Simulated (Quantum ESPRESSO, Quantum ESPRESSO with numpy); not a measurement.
# LaSb (invented, zincblende type): Seebeck coefficient, 300 K against p-type doping, fitted and tested on a withheld row

System: LaSb (invented, zincblende type), 1 La and 1 Sb in the cell, space group F-43m. Cell as run: a = 5.147, b = 5.147, c = 5.147 Å, angles 60.0, 60.0, 60.0°, 2 atoms. From the study “Carriers in LaSb (invented, zincblende type)”.

Method: DFT PBE, scalar-relativistic, plane waves, GBRV ultrasoft pseudopotentials (Quantum ESPRESSO 7.5). Settings shared by all rows: cutoff 40 Ry. Semilocal functionals usually give gaps that are too small, and light masses that are too light along with them. Spin–orbit coupling is left out, which can shift and split bands of the heavier elements. The structure was built on a prototype and is not known to exist; its stability against other structures was not tested.

Mean of the diagonal.

Results; the value marked ? is withheld:

```csv
p-type doping (cm⁻³),"Seebeck coefficient, 300 K (μV/K)"
1.000e17,912.7
1.000e18,714.3
3.000e18,?
1.000e19,516.0
3.000e19,421.4
1.000e20,318.1
3.000e20,224.7
1.000e21,126.0
```

Q: Choose a law, fit it, and give the withheld Seebeck coefficient, 300 K (p-type doping = 3.000e18 cm⁻³).

**Law.** For a non-degenerate semiconductor the Seebeck coefficient moves by (k/e) ln 10 = 198 μV/K for each decade of carriers, a straight line in log10 n. Only rows with |S| over 200 μV/K (a picked bound, near the onset of degeneracy) and past any maximum of |S| are used. In symbols, S = c0 + c1 log10 n, with Seebeck coefficient, 300 K in μV/K.

**Fit.** Least squares on 6 rows: the means are 18.9923 for log10 n and 517.867 for the value; the sums about the means are Sxx = 8.40871 and Sxy = -1664.89. So c1 = Sxy/Sxx = -197.996 and c0 = 517.867 − c1 × 18.9923 = 4278.27.

```csv
p-type doping (cm⁻³),log10 n,computed,fit,computed − fit
1.000e17,17,912.7,912.34,0.36
1.000e18,18,714.3,714.34,-0.04
1.000e19,19,516.0,516.35,-0.35
3.000e19,19.477,421.4,421.90,-0.50
1.000e20,20,318.1,318.35,-0.25
3.000e20,20.477,224.7,223.91,0.79
```

The slope is -198 μV/K a decade, 100 % of the non-degenerate 198.

**Prediction.** At p-type doping = 3.000e18 cm⁻³, log10 n = 18.477, so the law predicts 619.90 μV/K. The computed value is 619.7 μV/K, 0.20 below the prediction (under 0.1 % of it). The row lies between fitted rows, so this is an interpolation. The miss is smaller than the rms residual of the fit, 0.45.

Wall times in the study that this comes from, which may hold more runs than are used here (Quantum ESPRESSO's pw.x, PBE, LaSb, 2 atoms, cutoff 40 Ry), all on 4 MPI ranks of Arm Neoverse V1, shared host:

| run | k-mesh | dense mesh | runs | wall time |
| --- | --- | --- | --- | --- |
| SCF | 4×4×4 | – | 1 | 11 s |
| cell relaxation | 6×6×6 | – | 1 | 2.6 min |
| SCF | 6×6×6 | – | 1 | 12 s |
| states at fixed density | 16×16×16 | 16×16×16 | 1 | 39 s |
| bands at fixed density | – | – | 4 | 11 to 53 s each |

Each time is that of one step. Some steps read the files of earlier runs, which need not all be listed here.

[Launcher and loader lines and one remark on files are left out of these logs.]

[Logs are printed without paths, hosts, clocks, repeated set-up lines and the standing remarks that a program may print on its own settings, such as how far it seeks lower states.]

[Hosts, paths, dates, database ids (printed as entryN), source tags and the programs' standing remarks are cut or masked in the printed files.]
